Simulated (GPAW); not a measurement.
Records of electronic-structure calculations.

```xyz
7
Lattice="3.761 0.000 0.000 -1.881 3.257 0.000 0.000 0.000 28.246" Properties=species:S:1:pos:R:3 subject="Work function of NbGe2As4 monolayer at several levels" method="GPAW, PAW setups; slab in vacuum (and 2 further levels or steps)" program="GPAW 26.7.0" settings_of_one_run="mode pw, cutoff 400 eV, PBE, k mesh (9, 9), fermi-dirac smearing, smearing width 0.05 eV, nbands 200, dipole on, probe 6.8 Å, vac 9 Å, collinear spin, starting moments 0 0 0 1 0 0 0 μB" cost="10 runs, 1.8 h in all on 1 thread of Arm Neoverse V2, shared host (the runs of this entry)" notes="One magnetic start was tried; another order may lie lower. The layer’s cell and atoms come from the relaxation; spin-orbit coupling and temperature are left out." work_function_upper_and_lower_face="5.034 and 5.023 eV" dipole_along_the_normal="9.0e-4 e Å, near the numerical noise"
As    0.000    0.000    9.000
Ge    0.000    2.171   10.155
As    0.000    2.171   12.628
Nb    0.000    0.000   14.123
As    0.000    2.171   15.618
Ge    0.000    2.171   18.091
As    0.000    0.000   19.246
```

[Logs are printed without paths, hosts, clocks, repeated set-up lines and the standing remarks that a program may print on its own settings, such as how far it seeks lower states.]

[Hosts, paths, dates, database ids (printed as entryN), source tags and the programs' standing remarks are cut or masked in the printed files.]
